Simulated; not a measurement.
**1T-CrSSe monolayer in a perpendicular field**

Wanted: the out-of-plane response of the 1T-CrSSe monolayer. A positive field points along +c.

Program: an electronic-structure code. Level of theory: plane-wave DFT, PBE-D4, built-in PAW. Results are calculated unless marked as measured.

This is a report of a sequence of runs, with most program output left out.

### 1. The starting structure

The cell holds 3 atoms: 1 Se, 1 Cr and 1 S. Cell: a = 3.125 Å, b = 3.125 Å, c = 37.248 Å, α = 90.0°, β = 90.0°, γ = 120.0°. Vacuum lies along c.

### 2. Relaxing the slab

The starting cell is a guess, so the in-plane lattice and the atoms are relaxed first, with the slab cut off from its images along the normal.

Input file input.yaml:

```yaml
crystal:
  lattice:
    - [3.125, 0.0, 0.0]
    - [-1.5625, 2.7063293868, 0.0]
    - [0.0, 0.0, 37.2484613474]
  atoms:
    - { symbol: Se, position: [0.6666666667, 0.3333333333, 0.4577370281] }
    - { symbol: Cr, position: [0.0, 0.0, 0.5030645829], spin: 3.0 }
    - { symbol: S, position: [0.3333333333, 0.6666666667, 0.5422629719] }
  periodic: [true, true, false]
magnetization:
  spin_polarized: true
kpoints:
  mp_grid: { grid: [12, 12, 1] }
hamiltonian:
  xc: pbe
  dispersion: d4
scf:
  occupations: { method: fermi_dirac, width: 0.05 }
  convergence: { dr2_threshold: 1.0e-09 }
relax:
  f_tol: 0.004
  max_steps: 90
  cell: {}
output:
  write_potential: true
  write_density: true
  volumetric_format: npy
```

Run with:

```console
$ dft run input.yaml --threads 4 --pin off --max-ram 6144MiB --backend cpu --events-out ev --progress --plain --runs-dir out
```

The job ended after 54 s (4 threads of Intel Xeon Platinum 8488C (Sapphire Rapids), shared host; peak memory 0.9 GiB; 3.4 min of CPU time).

Relaxation path:

```
step  energy less that of the first step (eV)  largest force component (eV/Å)  volume (Å³)
   1                                   0.0000                          0.8096       315.02
   2                                  -0.1553                          0.4103       336.17
   3                                  -0.1945                          0.0707       363.07
   4                                  -0.2001                          0.0147       356.13
   5                                  -0.2000                          0.0414       355.56
   6                                  -0.2002                          0.0006       355.82
  7*                                  -0.2038                          0.0012       355.82
   8                                  -0.2038                          0.0021       356.62
  9*                                  -0.2039                          0.0021       356.62
```

Relaxation steps marked * repeat the geometry before them on a plane-wave basis chosen anew for their cell, so energy and pressure can jump there. Relaxation step 5 was tried and not accepted.

The run keeps the 6 symmetry operations that it works with, so distortions that break them were not tested.

```
cell as run  before  after  change
      a (Å)   3.125  3.325  +6.4 %
      b (Å)   3.125  3.325  +6.4 %
```

The atoms that moved most (Å, along periodic axes as changes of fractional coordinates times the final cell, across vacuum about the mean position):

```
atom     dx     dy      dz  length
  S3  0.000  0.000  -0.155   0.155
 Se1  0.000  0.000   0.114   0.114
 Cr2  0.000  0.000   0.041   0.041
```

Final coordinates:

```xyz
3
Lattice="3.3250 0.0000 0.0000 -1.6625 2.8795 0.0000 0.0000 0.0000 37.2485" Properties=species:S:1:pos:R:3
Se    1.6625    0.9598   17.1637
Cr    0.0000    0.0000   18.7796
S     0.0000    1.9197   20.0436
```

Numbers from this step:

- energy at zero smearing: -9751.4192 eV
- total moment: 2.122 μB
- site moments: -0.1663, 2.156, -0.09172 μB

Site moment by atom:

```
atom  site moment (μB)
 Se1             -0.17
 Cr2              2.16
  S3             -0.09
```

The lattice constant a goes from 3.125 to 3.325 Å.

### 3. Atoms held, field 0

A sawtooth potential applies the field, turning back in the middle of the vacuum. With the dipole correction the typed value is the field outside the slab. The induced dipole is small, so the SCF threshold is tight.

The cell differs from the one that the last finished run ended in (c 37.248 → 20.880 Å).

Input file input.yaml:

```yaml
crystal:
  lattice:
    - [3.3249566453, 0.0, 0.0]
    - [-1.6624783226, 2.8794969213, 0.0]
    - [0.0, 0.0, 20.8799381371]
  atoms:
    - { symbol: Se, position: [0.6666666667, 0.3333333333, 0.4310357598], spin: -0.17 }
    - { symbol: Cr, position: [0.0, 0.0, 0.5084283254], spin: 2.16 }
    - { symbol: S, position: [0.3333333333, 0.6666666667, 0.5689642402], spin: -0.09 }
magnetization:
  spin_polarized: true
kpoints:
  mp_grid: { grid: [18, 18, 1] }
  band_path:
    path: [[0, 0, 0], [0.5, 0, 0], [0.33333333, 0.33333333, 0], [0, 0, 0]]
    npoints: 16
hamiltonian:
  xc: pbe
  dispersion: d4
scf:
  occupations: { method: fermi_dirac, width: 0.05 }
  convergence: { dr2_threshold: 1.0e-10 }
efield:
  axis: 3
  dipole_correction: true
  ramp_position: 0.97
  ramp_width: 0.06
  amplitude: 0
output:
  dos: { projected: true, e_range: [-6, 5] }
  bader: true
  write_potential: true
  write_density: true
  volumetric_format: npy
  elf: true
```

Wall time 17 s (4 threads); peak memory 0.81 GiB; 64 s of CPU time.

Numbers from this step:

| Property | Result |
| --- | --- |
| energy at zero smearing | -9751.4212 eV |
| total moment | 2.154 μB |
| site moments | -0.1581, 2.169, -0.08863 μB |
| work function, upper face | 5.677 eV |
| work function, lower face | 5.433 eV |
| dipole along the normal | -0.01291 e·Å |
| step between the vacuum levels | 0.2440 eV |

Running mean over a fixed 2.8 Å (it still follows the layers) of the planar mean; the ramp of the sawtooth is left out. Table of electron's electrostatic potential energy less the Fermi level by z:

```
z (Å)  electron's electrostatic potential energy less the Fermi level (eV)
 2.90                                                                 5.43
 3.33                                                                 5.43
 3.77                                                                 5.43
 4.06                                                                 5.43
 4.49                                                                 5.43
 4.93                                                                 5.43
 5.36                                                                 5.42
 5.80                                                                 5.40
 6.09                                                                 5.37
 6.52                                                                 5.19
 6.96                                                                 4.51
 7.39                                                                 3.15
 7.83                                                                 1.59
 8.26                                                             -0.00147
 8.55                                                                -1.03
 8.99                                                                -2.88
 9.42                                                                -4.92
 9.86                                                                -6.19
10.29                                                                -6.84
10.59                                                                -7.13
11.02                                                                -7.22
11.46                                                                -6.35
11.89                                                                -4.40
12.32                                                                -2.09
12.62                                                               -0.618
13.05                                                                 1.53
13.48                                                                 3.54
13.92                                                                 5.01
14.36                                                                 5.51
14.79                                                                 5.63
15.08                                                                 5.66
15.52                                                                 5.67
15.95                                                                 5.68
16.39                                                                 5.68
16.82                                                                 5.68
17.11                                                                 5.68
17.54                                                                 5.68
17.98                                                                 5.68
```

The density of states has structure finer than the step of the table below, so its rows give means over 0.2 eV, whole bins alone (the curve runs from -6 to 1.99 eV). Peaks (eV: height): total -4.57: 6.44, -4.40: 6.93, -3.16: 7.98, -2.44: 9.45, -0.71: 5.63, -0.38: 7.68, -0.10: 6.42; up -4.57: 4.69, -3.27: 3.73, -3.16: 6.38, -1.34: 3.06, -0.71: 5.26, -0.38: 7.43, -0.10: 6.24; down -4.40: 5.37, -2.88: 2.66, -2.44: 8.45, -2.31: 2.54, -2.06: 2.64, 1.28: 3.89, 1.83: 4.46.

The density of states by energy, zero at the Fermi level; means over each step; values in states/eV a cell:

```
energy (eV)  total      up    down
       -5.8  0.187   0.187       0
       -5.6  0.524   0.451  0.0730
       -5.4  0.930   0.489   0.441
       -5.2   1.06   0.594   0.469
       -5.0   1.65    1.12   0.531
       -4.8   1.63   0.822   0.806
       -4.6   3.58    2.32    1.26
       -4.4   3.81    1.45    2.36
       -4.2   2.89    1.44    1.45
       -4.0   1.42   0.607   0.817
       -3.8   1.20   0.421   0.780
       -3.6   1.76    1.37   0.395
       -3.4   2.24    1.84   0.407
       -3.2   5.28    3.80    1.48
       -3.0   3.74    1.96    1.78
       -2.8   2.51   0.321    2.18
       -2.6   3.34    1.30    2.05
       -2.4   3.37    1.03    2.34
       -2.2   2.90    1.61    1.29
       -2.0   2.93    1.39    1.54
       -1.8   2.54    1.40    1.15
       -1.6   2.92    1.80    1.13
       -1.4   3.31    2.02    1.29
       -1.2   2.00   0.500    1.50
       -1.0   2.05    1.04    1.00
       -0.8   2.96    2.52   0.437
       -0.6   1.54    1.21   0.327
       -0.4   2.53    2.28   0.250
       -0.2   2.34    2.14   0.201
        0.0   2.77    2.61   0.162
        0.2   1.26    1.13   0.130
        0.4  0.989   0.893  0.0956
        0.6   1.01   0.750   0.263
        0.8   1.42   0.689   0.731
        1.0   1.03  0.0591   0.975
        1.2   2.28       0    2.28
        1.4  0.858       0   0.858
        1.6   1.33   0.707   0.620
        1.8   3.54    1.17    2.37
```

Projected DOS per atom over height of the atomic layer and energy from the Fermi level. Layers: Se Cr S from below.

Ten even steps from '0' (0.05 states/eV) to '9' (2.95 states/eV), each cell a mean:
```
191
020
040
110
110
141
040
141
221
432
322
422
234
234
244
112
212
524
213
111
000
000
```
Columns: height of the atomic layer (Å) from 9 to 11.9 (not evenly spaced); rows upwards: energy from the Fermi level (eV) from -5.96 to 1.96.

Projected DOS per atom, spin up over height of the atomic layer and energy from the Fermi level. Layers: Se Cr S from below.

Ten even steps from '_' (0.00 states/eV) to '@' (1.40 states/eV), each cell a mean:
```
..==::
______
______
::__..
::::..
--@@::
..@@..
..@@--
__--..
==**..
--==::
==--::
::::..
..==::
--%%**
..--::
..::::
++::==
::::--
....::
__....
______
```
Columns: height of the atomic layer (Å) from 9 to 11.9 (not evenly spaced); rows upwards: energy from the Fermi level (eV) from -5.96 to 1.96.

Projected DOS per atom, spin down over height of the atomic layer and energy from the Fermi level. Layers: Se Cr S from below.

Ten even steps from '_' (0.00 states/eV) to '@' (2.25 states/eV), each cell a mean:
```
..@@__
__::__
__++__
__..__
______
______
______
______
--__..
::__..
::__..
::....
..--==
::::--
....::
____..
::__..
--..--
..__..
______
______
______
```
Columns: height of the atomic layer (Å) from 9 to 11.9 (not evenly spaced); rows upwards: energy from the Fermi level (eV) from -5.96 to 1.96.

Deep bands are left out, so band numbers here count from the lowest band kept and differ from the log's. Electronic bands along the path, in eV, zero at the Fermi level; # counts the bands kept:

```
  point  up #6  up #7  up #8  up #9  down #5  down #6  down #7  down #8
      Γ  -1.25  -0.37   0.90   0.90     0.72     0.72     1.04     1.04
halfway  -1.46  -0.80   0.09   0.53    -1.18    -0.64     0.94     1.99
      M  -1.17  -1.08  -0.52  -0.22    -2.08    -1.07     0.60     2.00
halfway  -2.23  -0.73  -0.38  -0.12    -2.15    -2.12     1.24     2.02
      K  -2.58  -0.73  -0.26  -0.11    -2.29    -2.25     1.75     1.93
halfway  -1.33  -0.81  -0.09   0.42    -1.56    -1.13     1.29     1.74
      Γ  -1.25  -0.37   0.90   0.90     0.72     0.72     1.04     1.04
```

Spin density in the ca plane at fractional y = 0.000, with atoms of Cr within 0.2 Å of it.

Ten even steps from '0' (0.0 e/Å³) to '9' (3.1 e/Å³), each cell a mean:
```
00000000000000000000001374100000000000000000
00000000000000000000000021000000000000000000
00000000000000000000000000000000000000000000
00000000000000000000000000000000000000000000
00000000000000000000000000000000000000000000
00000000000000000000000000000000000000000000
00000000000000000000000010000000000000000000
00000000000000000000000242000000000000000000
00000000000000000000001597200000000000000000
```
Columns run along c (16.0 Å, from fractional 0.09 to 0.85 of the cell), rows up along a (3.3 Å). Atoms in or near the plane, at fractional coordinates: Cr at (0.51, 0.00).

ELF in the ca plane at fractional y = 0.000, with atoms of Cr within 0.2 Å of it. It is the smooth field of the valence electrons, not physical close to the nuclei.

Values, 5 rows by 16 columns, each cell a mean:
```
0.00 0.00 0.00 0.00 0.04 0.19 0.25 0.67 0.27 0.15 0.02 0.00 0.00 0.00 0.00 0.00
0.00 0.00 0.00 0.03 0.28 0.61 0.53 0.20 0.56 0.56 0.15 0.01 0.00 0.00 0.00 0.00
0.00 0.00 0.00 0.05 0.45 0.73 0.63 0.28 0.71 0.72 0.27 0.01 0.00 0.00 0.00 0.00
0.00 0.00 0.00 0.02 0.19 0.50 0.44 0.25 0.43 0.43 0.09 0.00 0.00 0.00 0.00 0.00
0.00 0.00 0.00 0.00 0.02 0.12 0.23 0.81 0.29 0.09 0.01 0.00 0.00 0.00 0.00 0.00
```
Columns run along c (16.0 Å, from fractional 0.16 to 0.92 of the cell), rows up along a (3.3 Å). Atoms in or near the plane, at fractional coordinates: Cr at (0.51, 0.00).

Electrostatic potential energy in the ca plane at fractional y = 0.000, with atoms of Cr within 0.2 Å of it. With pseudopotentials it is smooth inside the atoms' cores, unlike the true potential.

Ten even steps from '0' (-31 eV) to '9' (4 eV), each cell a mean:
```
99999999999999999999972000168999999999999999
99999999999999999999886201478999999999999999
99999999999999999988787766788899999999999999
99999999999999999986678888877899999999999999
99999999999999999976568888877899999999999999
99999999999999999987778877877899999999999999
99999999999999999998887433688999999999999999
99999999999999999999884000278999999999999999
99999999999999999999972000068999999999999999
```
Columns run along c (16.0 Å, from fractional 0.09 to 0.85 of the cell; values clipped at the 3rd and 97th percentile), rows up along a (3.3 Å). Atoms in or near the plane, at fractional coordinates: Cr at (0.51, 0.00).

The work function of the upper face is 5.68 eV.

### 4. Atoms held, field 0.05 V/Å

input.yaml: that of step 3 with these lines changed.

```diff
@@ -27,6 +27,4 @@
   ramp_width: 0.06
-  amplitude: 0
+  amplitude: 0.05
 output:
-  dos: { projected: true, e_range: [-6, 5] }
-  bader: true
   write_potential: true
@@ -34,2 +32 @@
   volumetric_format: npy
-  elf: true
```

Elapsed: 12 s, on 4 threads; peak memory 0.81 GiB; 44 s of CPU time.

The dipole is 4.3e-4 e·Å, 0.0133 e·Å from its value without field.

### 5. Single point, field -0.05 V/Å

input.yaml: that of step 4 with these lines changed.

```diff
@@ -27,3 +27,3 @@
   ramp_width: 0.06
-  amplitude: 0.05
+  amplitude: -0.05
 output:
```

Wall time 11 s (4 threads); peak memory 0.81 GiB; 43 s of CPU time.

The dipole is -0.0262 e·Å, -0.0133 e·Å from its value without field.

### 6. Single point, field 0.1 V/Å

input.yaml: that of step 5 with these lines changed.

```diff
@@ -25,5 +25,5 @@
   dipole_correction: true
-  ramp_position: 0.97
-  ramp_width: 0.06
-  amplitude: -0.05
+  ramp_position: 0.9401
+  ramp_width: 0.1125
+  amplitude: 0.1
 output:
```

The job ended after 11 s (4 threads; peak memory 0.81 GiB; 43 s of CPU time).

The dipole is 0.0138 e·Å, 0.0267 e·Å from its value without field.

### 7. Single point, field 0.2 V/Å

input.yaml: that of step 6 with these lines changed.

```diff
@@ -27,3 +27,3 @@
   ramp_width: 0.1125
-  amplitude: 0.1
+  amplitude: 0.2
 output:
```

It took 12 s on 4 threads; peak memory 0.81 GiB; 44 s of CPU time.

The dipole is 0.0405 e·Å, 0.0534 e·Å from its value without field.

### 8. Atoms held, field 0.3 V/Å

input.yaml: that of step 7 with these lines changed.

```diff
@@ -25,6 +25,8 @@
   dipole_correction: true
-  ramp_position: 0.9401
-  ramp_width: 0.1125
-  amplitude: 0.2
+  ramp_position: 0.9367
+  ramp_width: 0.1194
+  amplitude: 0.3
 output:
+  dos: { projected: true, e_range: [-6, 5] }
+  bader: true
   write_potential: true
@@ -32 +34,2 @@
   volumetric_format: npy
+  elf: true
```

Run time: 17 s. Hardware: 4 threads; peak memory 0.81 GiB; 66 s of CPU time.

The dipole is 0.0672 e·Å, 0.0801 e·Å from its value without field.

(Continued in part 2 of 2.)

[Logs are printed without paths, hosts, clocks, repeated set-up lines and the standing remarks that a program may print on its own settings, such as how far it seeks lower states.]

[Hosts, paths, dates, database ids (printed as entryN), source tags and the programs' standing remarks are cut or masked in the printed files.]

[Maps of the electrostatic potential energy from the program leave out the sawtooth potential of an applied field or a dipole correction, so their vacuum need not be flat; planar profiles and work functions include it.]
